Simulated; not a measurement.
# What other settings do to the phonons of Mo2NO2 monolayer

Which inputs matter for the phonons of Mo2NO2 monolayer, and which break the run?

Program: an electronic-structure code. Level of theory: DFT PBEsol, scalar-relativistic, plane waves, PAW. Results are calculated unless marked as measured.

## Step 1: The structure

The cell holds 5 atoms: 1 N, 2 Mo and 2 O. Its edges and angles: a = 3.128 Å, b = 3.128 Å, c = 32.600 Å, α = 90.0°, β = 90.0°, γ = 120.0°. Vacuum lies along c.

Coordinates:

```
N Mo O
1.0
     3.12777    0.00000    0.00000
    -1.56389    2.70873    0.00000
     0.00000    0.00000   32.60000
N Mo O
1 2 2
Direct
  0.00000 0.00000 0.30675
  0.33333 0.66667 0.33852
  0.66667 0.33333 0.27498
  0.66667 0.33333 0.37001
  0.33333 0.66667 0.24349
```

## Step 2: Modes at Γ

The cell comes from relaxations at this level that are not shown. The zone centre comes first: it holds the modes that light can see, as far as symmetry allows. No field response is asked, since the mesh shows no gap.

input.yaml reads:

```yaml
crystal:
  lattice:
    - [3.1277744238, 0.0, 0.0]
    - [-1.5638872119, 2.7087321083, 0.0]
    - [0.0, 0.0, 32.6]
  atoms:
    - { symbol: "N", position: [0.0, 0.0, 0.3067484663] }
    - { symbol: Mo, position: [0.3333333333, 0.6666666667, 0.3385189321] }
    - { symbol: Mo, position: [0.6666666667, 0.3333333333, 0.2749780005] }
    - { symbol: O, position: [0.6666666667, 0.3333333333, 0.3700080734] }
    - { symbol: O, position: [0.3333333333, 0.6666666667, 0.2434888592] }
  periodic: [true, true, false]
kpoints:
  mp_grid: { grid: [18, 18, 1] }
hamiltonian:
  xc: pbesol
scf:
  occupations: { method: methfessel_paxton, width: 0.15 }
output:
  eigenvalues: true
phonons:
  method: dfpt
```

The run is started by

```console
dft run input.yaml --threads 8 --pin off --max-ram 14336MiB --backend cpu --events-out ev --progress --plain --runs-dir out
```

Numbers of over 12 decimals in the logs are rounded to 6 here.

The log of the run:

```text
Warning: crystal.symmetry: narrowed to the stabiliser of the run's FFT grids — unitary ops 12 → 6. A phonons.method: dfpt run fills in the rows of the dynamical matrix that it does not solve by its symmetry operations, which is exact only for operations that map its FFT grids onto themselves: filled in by any other, the frequencies could depend on the order in which like atoms are typed, or, by more than the grids' own error, on where the crystal sits among the grids' points. Excluded: 6 operations. The run can therefore solve more perturbations, solve them on more k-points, or both, and cost more. [rest of the remark cut]
Engine: dft, aarch64-unknown-linux-gnu
Pseudopotentials: kind: paw
Pseudopotential: N, paw, valence charge 5, recommended cutoff 420 eV (normal), N.paw
Pseudopotential: Mo, paw, valence charge 14, recommended cutoff 420 eV (normal), Mo.paw
Pseudopotential: O, paw, valence charge 6, recommended cutoff 420 eV (normal), O.paw
Functional definition: PBEsol
  exchange = pbesol_x
  correlation = pbesol_c
Crystal: 5 atoms, lattice volume = 276.197 Å³
Basis set: ecut = 420 eV, 5353 PW (Γ), exchange–correlation on 48×48×450 points (8 copies of the dense FFT grid, shifted against one another)
Bands: 28, of which v1, the nominal top of the filled ones, is band 23 counted from 1 (22 counted from 0)
Symmetry: 12 space group operations
k-points: 91 of 324 (irreducible under 2 space group operations, time reversal used)
Non-local potential: N, projectors of the file, l = 0: 2, l = 1: 2, l = 2: 1
Non-local potential: Mo, projectors of the file, l = 0: 3, l = 1: 2, l = 2: 2, l = 3: 1
Non-local potential: O, projectors of the file, l = 0: 2, l = 1: 2, l = 2: 1
PAW form: soft (Blöchl's): semilocal exchange-correlation on the pseudo side does not see the compensation charge
PAW frozen core: N, regenerated for the run's functional, and the local potential with it (the file was generated under x = pbe(κ = 0.804, μ = 0.219515), c = pbe(β = 0.066725))
PAW frozen core: Mo, regenerated for the run's functional, and the local potential with it (the file was generated under x = pbe(κ = 0.804, μ = 0.219515), c = pbe(β = 0.066725))
PAW frozen core: O, regenerated for the run's functional, and the local potential with it (the file was generated under x = pbe(κ = 0.804, μ = 0.219515), c = pbe(β = 0.066725))
PAW one-centre angular grid: N, 110 points (default); XC on 64 Gauss nodes
PAW one-centre angular grid: Mo, 590 points (default); XC on 64 Gauss nodes
PAW one-centre angular grid: O, 110 points (default); XC on 64 Gauss nodes
Initial density: superposition of atomic densities (neutral atoms: chi_scale 0, normalization atom), corrected by the library's trained network
Initial wavefunctions: pseudopotential atomic-orbital guess
Functional: x = pbesol(κ = 0.804, μ = 0.123457), c = pbesol(β = 0.046)
SCF iter   1: F=—  HF=-11295.773988 eV  |F-HF|=—  |Δ(HF+E_count)|=         —  Δρ=6.14e-3  dr2=8.25e-2  ethr=1.77e-3  ⟨swp⟩=13.4  Hψ=20271  notcnv=0
preconditioner: auto → LDOS  [metal: Δε(μ)=0.030 eV  Ē_g=9.406 eV  σ=0.150 eV  W_gap=0.17  n_scr=20 (ndim 8)  ℏωp=12.0 eV  f_vac=0.789  D(μ)=2.75/eV (n_scr^D=12)  β→1.0]
SCF iter   2: F=—  HF=-11295.776146 eV  |F-HF|=—  |Δ(HF+E_count)|=   2.16e-3  S|Δr|=    0.00e0  Δρ=4.66e-3  dr2=6.90e-2  ethr=1.83e-4  ⟨swp⟩=3.2  Hψ=7150  notcnv=0  defer=88
SCF iter   3: F=—  HF=-11295.761025 eV  |F-HF|=—  |Δ(HF+E_count)|=   1.51e-2  S|Δr|=    0.00e0  Δρ=5.92e-4  dr2=9.04e-4  ethr=1.53e-4  ⟨swp⟩=3.1  Hψ=4954  notcnv=0  defer=88
SCF iter   4: F=—  HF=-11295.760937 eV  |F-HF|=—  |Δ(HF+E_count)|=   8.83e-5  S|Δr|=    0.00e0  Δρ=1.15e-4  dr2=1.78e-5  ethr=2.01e-6  ⟨swp⟩=4.1  Hψ=6773  notcnv=0  defer=88
SCF iter   5: F=—  HF=-11295.760948 eV  |F-HF|=—  |Δ(HF+E_count)|=   1.08e-5  S|Δr|=    0.00e0  Δρ=2.56e-5  dr2=1.21e-6  ethr=3.95e-8  ⟨swp⟩=4.0  Hψ=6721  notcnv=0  defer=88
SCF iter   6: F=—  HF=-11295.760748 eV  |F-HF|=—  |Δ(HF+E_count)|=   2.00e-4  S|Δr|=    0.00e0  Δρ=7.55e-6  dr2=7.72e-8  ethr=2.70e-9  ⟨swp⟩=3.3  Hψ=5949  notcnv=0  defer=26
SCF iter   7: F=—  HF=-11295.760748 eV  |F-HF|=—  |Δ(HF+E_count)|=   3.94e-7  S|Δr|=    0.00e0  Δρ=1.44e-6  dr2=2.46e-9  ethr=1.72e-10  ⟨swp⟩=3.5  Hψ=6209  notcnv=0  defer=20
SCF iter   8: F=—  HF=-11295.760748 eV  |F-HF|=—  |Δ(HF+E_count)|=   8.78e-8  S|Δr|=    0.00e0  Δρ=4.11e-7  dr2=2.37e-10  ethr=5.47e-12  ⟨swp⟩=3.6  Hψ=6231  notcnv=0  defer=17
SCF iter   9: F=-11295.760748 eV  HF=-11295.760748 eV  |F-HF|=1.15e-9  |Δ(HF+E_count)|=   2.02e-8  S|Δr|=    0.00e0  Δρ=7.86e-8  dr2=9.70e-12  ethr=1.00e-12  ⟨swp⟩=20.3  Hψ=26393  notcnv=0
SCF 1 converged in 9 iterations: F = -11295.760748 eV  dr2 = 9.70e-12
  greatest PAW one-centre occupation: 0.999 electrons in one spin orbital (limit 2), on the Mo atom at site 2 (counted from 0), in its partial waves of l = 0
DFPT response loops at Γ: preconditioner auto → none (partly filled bands, converged f_vac=0.788); β = 0.50; Broyden in place of MSR1
SCF converged after 9 iterations
Stability not checked: this state was not tested for a lower state beside it, because cold or Methfessel-Paxton smearing, or corrected tetrahedra, fill the levels in a way that the test cannot read (fill_not_monotonic; see scf.lower_state_search)
Free energy (F): -11295.760748 eV
Harris-Foulkes:  -11295.760748 eV  (|F-HF|=1.15e-9)
Internal energy: -11295.760730 eV  (E = F + TS)
E sigma→0 (E₀):  -11295.760744 eV
Entropy (-TS):   -0.000018 eV (-0.004 meV/atom)
Fermi energy:    -6.084558 eV
--- Per-component energies (eV) ---
  E_band       = -1172.460450
  E_kinetic    = 1365.469175
  E_local      = -143408.953232  (includes V_loc(G=0)·N_el)
  E_nonlocal   = 430.295992
  E_hartree    = 70770.026466
  E_xc         = -570.246264
  E_vxc        = -720.237232  (∫ρ·V_xc dr)
  E_paw        = -6713.605041  (= ΣΔE_a)
  E_vpaw       = -379.093370  (= ΣTr[D̂ρ^β])
  E_aug_tail   = 0.005032  (compensation charges beyond the density's cutoff)
  E_ewald      = 66830.729867
  E_core_change = 0.517273  (= ΣΔE_core)
  E_smearing   = -0.000018  (= −TS)
  E_closure    = -0.000000  (closes the sum)
  Σ components = -11295.760748   (vs F -11295.760748, Δ=0.00e0)
--- Band table (eV; the first three rows and the last of 91) ---
  k-point 0: bands = [... 19 lower, -9.1651, -8.6640, -8.6640, -6.4095, -5.3289, -5.3289, -4.4290, -3.4623, ... 1 higher]
  k-point 1: bands = [... 19 lower, -9.0836, -8.3593, -8.3405, -6.5170, -5.3046, -5.2049, -4.4154, -3.5227, ... 1 higher]
  k-point 2: bands = [... 19 lower, -8.9592, -8.0547, -7.8817, -6.6356, -5.2128, -4.9848, -4.3774, -3.6210, ... 1 higher]
  k-point 90: bands = [... 19 lower, -9.6520, -7.5011, -6.7971, -6.1201, -4.8561, -4.2608, -4.0552, -3.2381, ... 1 higher]
--- Phonons (Γ-DFPT): 10 representative perturbations + reference, on 91 of 324 k-points (Σ response iterations 58) ---
  ASR residual: 5.275e-5 → 0.000e0 eV/Å²; symmetrization residual: 5.135e-6 eV/Å²
  The last average, over the group as it would stand without the narrowing to the FFT grids, took up to 1.381e-6 eV/Å² of the zone centre's force constants
  ASR residual per site (eV/Å²): 3.46e-5 5.28e-5 4.81e-5 1.13e-5 1.22e-5
  Γ frequencies (cm⁻¹): 0.00 0.00 0.00 148.36 148.36 285.79 360.97 360.97 393.45 393.45 479.82 537.34 542.65 685.23 685.23
  non-analytic LO–TO correction: not included (Born effective charges unavailable; polar crystals: no LO–TO splitting at Γ)
```

Run time: 2.4 min. Hardware: 8 threads of Arm Neoverse V2, shared host; peak memory 2.4 GiB.

Reading the cycles: dr2 is the Hartree energy of the density residual (eV), the measure of convergence; HF is the Harris–Foulkes estimate of the energy, which meets the free energy F at convergence.

This run has no spin polarisation, although Mo can carry a moment.

This step gave:

| Item | Value |
| --- | --- |
| gap on the k-mesh | 0 eV |
| sum-rule residual before enforcement | 5.28e-5 eV/Å² |
| point group | -3m |
| area per atom | 1.694 Å² |
| highest optical mode at the zone centre (no LO-TO term) | 685.2 cm⁻¹ |
| lowest optical zone-centre mode | 148.4 cm⁻¹ |

Patterns of degenerate modes are one choice out of their space. Modes at Γ, with each element's share of the kinetic energy:

| mode | frequency (cm⁻¹) | symmetry | N % | Mo % | O % |
| --- | --- | --- | --- | --- | --- |
| 1 | 0.0 | acoustic | 6 | 81 | 13 |
| 2 | 0.0 | acoustic | 6 | 81 | 13 |
| 3 | 0.0 | acoustic | 6 | 81 | 13 |
| 4 | 148.4 | Eg | 0 | 93 | 7 |
| 5 | 148.4 | Eg | 0 | 93 | 7 |
| 6 | 285.8 | A1g | 0 | 83 | 17 |
| 7 | 361.0 | Eu | 1 | 16 | 84 |
| 8 | 361.0 | Eu | 1 | 16 | 84 |
| 9 | 393.4 | Eg | 0 | 7 | 93 |
| 10 | 393.4 | Eg | 0 | 7 | 93 |
| 11 | 479.8 | A2u | 67 | 15 | 17 |
| 12 | 537.3 | A2u | 27 | 4 | 69 |
| 13 | 542.6 | A1g | 0 | 17 | 83 |
| 14 | 685.2 | Eu | 94 | 4 | 3 |
| 15 | 685.2 | Eu | 94 | 4 | 3 |

Displacements in mode 4 (148.4 cm⁻¹), the largest set to 1:
```
N1   0.00  0.00  0.00
Mo2  1.00 -0.13  0.00
Mo3 -1.00  0.13  0.00
O4   0.68 -0.09  0.00
O5  -0.68  0.09  0.00
```

Displacements in mode 15 (685.2 cm⁻¹), the largest set to 1:
```
N1   0.00  1.00  0.00
Mo2  0.00 -0.05  0.00
Mo3  0.00 -0.05  0.00
O4   0.00 -0.11  0.00
O5   0.00 -0.11  0.00
```

Before it was imposed, the acoustic sum rule was missed by 5.3e-5 eV/Å². Small misses are needed for a sound result but don't prove that mesh and cutoff are converged. The lowest optical mode is real, 148 cm⁻¹.

## Step 3: Response at finite wavevector

Stability and thermal properties need the whole zone. Linear response on a 4×4×1 q mesh gives force constants as far as a supercell of that size would.

Edit input.yaml of step 2 so:

```diff
@@ -13,3 +13,3 @@
 kpoints:
-  mp_grid: { grid: [18, 18, 1] }
+  mp_grid: { grid: [20, 20, 1] }
 hamiltonian:
@@ -22 +22,10 @@
   method: dfpt
+  qmesh: [4, 4, 1]
+  temperatures: { t_max: 1000, t_step: 50 }
+  qpath:
+    path:
+      - [0.0, 0.0, 0.0]
+      - [0.5, 0.0, 0.0]
+      - [0.33333333, 0.33333333, 0.0]
+      - [0.0, 0.0, 0.0]
+    npoints: 10
```

The log of the run:

```text
[...]
Crystal: 5 atoms, lattice volume = 276.197 Å³
Basis set: ecut = 420 eV, 5353 PW (Γ), exchange–correlation on 48×48×450 points (8 copies of the dense FFT grid, shifted against one another)
Bands: 28, of which v1, the nominal top of the filled ones, is band 23 counted from 1 (22 counted from 0)
Symmetry: 12 space group operations
k-points: 44 of 400 (irreducible under 6 space group operations, time reversal used)
[...]
SCF iter   1: F=—  HF=-11295.774289 eV  |F-HF|=—  |Δ(HF+E_count)|=         —  Δρ=6.12e-3  dr2=8.19e-2  ethr=1.77e-3  ⟨swp⟩=13.5  Hψ=9817  notcnv=0
[...]
SCF iter  10: F=-11295.761212 eV  HF=-11295.761212 eV  |F-HF|=1.56e-10  |Δ(HF+E_count)|=  3.46e-10  S|Δr|=    0.00e0  Δρ=2.74e-8  dr2=1.01e-12  ethr=1.00e-12  ⟨swp⟩=21.4  Hψ=11062  notcnv=0
SCF 1 converged in 10 iterations: F = -11295.761212 eV  dr2 = 1.01e-12
[...]
phonons: the bands overlap, so this run is a metal and interpolates without the dipole-dipole term. If the crystal is really an insulator or semiconductor, its LO-TO splitting is missing
NSCF: frozen V_eff on 44 k-points
WARN: eigensolver did not converge (k=35): 1 band(s) unlocked after 2 eigensolves, warm-restarted (20 sweeps on the last) at ethr=1.38e-12 eV (storage-precision floor; scheduled 1.00e-12 eV) (lowest unlocked band 27, counted from 0; max residual 6.37e-6 eV among the unlocked bands, 6.37e-6 eV over every band; other slots of this pass that fall short are told together in one closing line; warning suppressed until the next SCF loop or pass starts)
[...]
DFPT response loops at q = (0, 0, 0) (fractional): preconditioner auto → none (partly filled bands, converged f_vac=0.788); β = 0.50; Broyden in place of MSR1
[...]
SCF converged after 10 iterations
[...]
Free energy (F): -11295.761212 eV
[...]
Internal energy: -11295.762931 eV  (E = F + TS)
E sigma→0 (E₀):  -11295.761642 eV
Entropy (-TS):   0.001719 eV (0.344 meV/atom)
Fermi energy:    -6.084139 eV
[...]
--- Band table (eV; the first three rows and the last of 44) ---
  k-point 0: bands = [... 19 lower, -9.1655, -8.6645, -8.6645, -6.4098, -5.3294, -5.3294, -4.4294, -3.4628, ... 1 higher]
  k-point 1: bands = [... 19 lower, -9.0978, -8.3980, -8.3866, -6.5007, -5.3100, -5.2259, -4.4183, -3.5129, ... 1 higher]
  k-point 2: bands = [... 19 lower, -8.9763, -8.1019, -7.9712, -6.6260, -5.2389, -5.0273, -4.3869, -3.6066, ... 1 higher]
  k-point 43: bands = [... 19 lower, -10.0966, -7.0614, -6.9142, -6.7386, -4.5513, -4.4204, -3.8469, -2.3288, ... 1 higher]
--- Phonons (Γ-DFPT): 10 representative perturbations + reference (Σ response iterations 51) ---
  ASR residual: 5.975e-5 → 0.000e0 eV/Å²; symmetrization residual: 1.028e-5 eV/Å²
[...]
ASR residual per site (eV/Å²): 3.07e-5 4.69e-5 5.97e-5 2.85e-5 2.46e-5
[...]
--- Phonons (arbitrary-q DFPT): 4 irreducible q on the 4×4×1 mesh ---
  q = [0.0000, 0.0000, 0.0000] (star 1, of the zone-centre solve; hermiticity 7.10e-7, symmetrization 1.93e-13, taken by the last average 2.24e-7): -0.00 -0.00 0.00 155.71 155.71 286.18 361.21 361.21 401.08 401.08 480.28 537.45 543.15 685.21 685.21
  q = [0.0000, 0.2500, 0.0000] (star 6, 15 solved perturbations on 210 of 400 k-point pairs; hermiticity 4.66e-7, symmetrization 5.16e-11, taken by the last average 2.79e-7): -165.65 -85.03 81.79 163.35 165.50 236.59 348.17 369.60 392.02 423.02 487.28 502.03 527.55 690.36 698.37
[...]
q = [0.2500, 0.2500, 0.0000] (star 6, 10 solved perturbations in 3050 linear systems a pass and spin channel, the states on 400 of 400 k-point pairs; hermiticity 3.23e-7, symmetrization 1.46e-10, taken by the last average 2.25e-7): -136.75 86.42 151.99 163.99 183.52 290.36 355.16 394.68 405.68 406.16 478.36 480.29 522.73 687.66 717.18
  sum rule: each row above includes the acoustic sum rule's correction from the zone centre's row sums; it moved no ω² by more than (0.77 cm⁻¹)²
  mesh force constants: q→R imaginary residual 5.77e-18; ASR residual 5.975e-5 → 0.000e0 eV/Å²; symmetrization residual 1.421e-14 eV/Å²
  interpolated dispersion: 31 rows × 15 modes
  density of states and harmonic sums: on the 24×24×1 q-mesh, interpolated from the force constants of a 4×4×1 supercell (no non-analytic term)
  largest difference from the sums on the solved wave vectors: F 3.68e-2 eV, S 4.26e-5 and C_V 1.15e-5 eV/K
  zero-point energy: 0.321627 eV/cell   skipped modes (ω ≤ 0): 100, of them read as no rigid motion or as one in doubt: 97 (1.615e0 modes/cell left out, lowest -172.47 cm⁻¹)   left out of the sums: 1.08e-1 of the cell's modes: C_V's classical limit lies that fraction below 3 k_B per atom; for a crystal, a wire or a layer, F and S can be off by more, and a phonons.interpolated_qmesh denser along its periods is the remedy for the sampling
```

Run time: 18 min. Hardware: 8 threads; peak memory 5.8 GiB; 2.3 h of CPU time.

This step gave:

| Property | Result |
| --- | --- |
| sum-rule residual before enforcement | 5.97e-5 eV/Å² |
| lowest frequency on the path | -172.5 cm⁻¹ |
| highest frequency on the path or at a solved wavevector | 720.5 cm⁻¹ |
| lowest optical zone-centre mode | 155.7 cm⁻¹ |
| lowest mode on the q mesh (acoustic modes at Γ apart) | -165.7 cm⁻¹ |

Frequencies (cm⁻¹) solved at each irreducible wavevector; negative means imaginary. Frequencies by wavevector, by row:

```csv
q in reciprocal lattice units,star,mode 1,mode 2,mode 3,mode 4,mode 13,mode 14,mode 15
0 0 0,1,0,0,0,155.7,543.1,685.2,685.2
0 0.25 0,6,-165.7,-85,81.8,163.3,527.5,690.4,698.4
0 -0.5 0,3,-131.4,-52.8,153.6,175,508.6,653,697.5
0.25 0.25 0,6,-136.8,86.4,152,164,522.7,687.7,717.2
```

Symmetry leaves 4 wavevectors to solve. The lowest mode among them, the acoustic zeros apart, lies at q = (0, 0.25, 0) and is imaginary, 165.7i cm⁻¹, so the energy falls along it. Between them the interpolated path dips to 172i cm⁻¹.

[end of part 1 of 2]

[Logs are printed without paths, hosts, clocks, repeated set-up lines and the standing remarks that a program may print on its own settings, such as how far it seeks lower states.]

[Hosts, paths, dates, database ids (printed as entryN), source tags and the programs' standing remarks are cut or masked in the printed files.]
